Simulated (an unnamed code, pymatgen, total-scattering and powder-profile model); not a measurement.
## CdCu₂Si₂ from bulk to particle

Space group I4/mmm (no. 139), a = 3.8928 Å, c = 10.0723 Å.

| site | atom | x | y | z |
| --- | --- | --- | --- | --- |
| 2a | Cd | 0 | 0 | 0 |
| 4d | Cu | 1/2 | 0 | 1/4 |
| 4e | Si | 1/2 | 1/2 | 0.1147 |

A made-up structure: cell and coordinates come from a PBEsol relaxation of a made-up starting structure.

The strongest bulk X-ray lines for comparison, Q = 2π/d in Å⁻¹: 1.730 (101), 2.471 (103), 2.495 (004), 2.601 (112), 3.228 (200), 3.512 (105), 3.663 (211), 4.065 (213), 4.080 (204), 4.384 (116), 4.565 (220), 4.770 (215), 5.203 (224), 5.254 (312).

Particles are cut from the crystal about its first atom and not relaxed, so they need not be stoichiometric, and a nominal size takes in whole layers of atoms alone. The x-ray intensity is calculated by the Debye equation, I(Q) = Σ fi fj sin(Qr)/(Qr), with B = 0.59 Å², in vacuum. Maxima above Q = 0.8 Å⁻¹ and a tenth of the highest that stand out by 2 % of it or more (shoulders and weak bumps aren't listed), 20 at most, are given as Q in Å⁻¹ (height with the highest as 100, FWHM above the lower neighbouring dip in Å⁻¹, a dash where overlap or the end of the range hides it). Those well below the first Bragg line are fringes of the particle's shape; in small particles that line itself broadens and may shift down.

A sphere (diameter 10 Å), Cd5Cu8Si10, 23 atoms:

1.35 (47, -), 2.47 (100, 0.96), 4.14 (45, -), 6.32 (28, -).

A sphere (diameter 20 Å), Cd53Cu96Si124, 273 atoms:

0.93 (17, 0.18), 1.70 (18, -), 2.55 (100, 0.37), 3.25 (37, 0.44), 4.07 (28, -), 5.21 (26, -), 5.90 (15, -), 6.65 (17, -), 8.17 (12, 0.37).

A plate (diameter 32 Å, thickness along c 7 Å), Cd49Cu224Si104, 377 atoms:

1.17 (15, 0.27), 2.53 (100, 0.38), 3.24 (63, 0.20), 4.09 (27, -), 4.56 (32, -), 5.23 (37, 0.25), 6.44 (19, 0.28), 6.92 (16, -), 8.29 (11, -).

Another particle, a sphere, gives: 1.74 (19, 0.30), 2.55 (100, 0.33), 3.24 (33, 0.47), 4.06 (27, -), 4.47 (21, -), 5.22 (26, -), 5.92 (14, -), 6.65 (15, 0.60), 8.16 (11, 0.38).

**Question.** How large is it?

Scherrer's relation in Q reads D ≈ 2π × 0.9/ΔQ. The narrowest strong maximum with a readable width, at 2.55 Å⁻¹ with ΔQ = 0.33 Å⁻¹, gives 17 Å. That is rough: merged lines widen a maximum, a width read above overlapping tails runs narrow, and for a sphere the mean column length is 3/4 of the diameter; in other shapes each line measures the size along its own normal. The particle was a sphere (diameter 24 Å), Cd95Cu168Si188, 451 atoms.

Small-angle scattering of one of these particles (intensity per atom):

```
Q (Å⁻¹)         I
  0.020  1.81e+05
  0.024  1.81e+05
  0.029   1.8e+05
  0.036  1.78e+05
  0.043  1.76e+05
  0.053  1.73e+05
  0.064  1.69e+05
  0.078  1.62e+05
  0.094  1.53e+05
  0.115  1.41e+05
  0.139  1.24e+05
  0.169  1.02e+05
  0.205  7.58e+04
  0.249  4.76e+04
  0.303  2.22e+04
  0.367   5.4e+03
  0.446      43.8
  0.542  1.08e+03
  0.658       814
  0.798        30
  0.969       227
  1.177       107
  1.429      95.5
```

Q: What do the Guinier range and the first minimum give?

ln I against Q² below Q Rg ≈ 1.1 gives Rg = 7.8 Å (from the coordinates, 7.6 Å). A uniform sphere has Rg = √(3/5) R, so R ≈ 10.1 Å, and its first minimum at QR = 4.49; the minimum of the full curve, at 0.454 Å⁻¹, gives R ≈ 9.9 Å. It is the sphere (diameter 20 Å).

Measured cost of this study's runs, whether or not they are used above (CdCu2Si2), all on 4 threads of Arm Neoverse V1, shared host:

| program | run | level | atoms | k-mesh | cutoff | wall time |
| --- | --- | --- | --- | --- | --- | --- |
| pymatgen | X-ray powder pattern | – | – | – | – | 1.5 s |
| unnamed code | cell relaxation | PBEsol, spin-polarised | 5 | 9×9×9 | 420 eV | 58 s |

[Logs are printed without paths, hosts, clocks, repeated set-up lines and the standing remarks that a program may print on its own settings, such as how far it seeks lower states.]

[A formula made up here can match a known compound.]
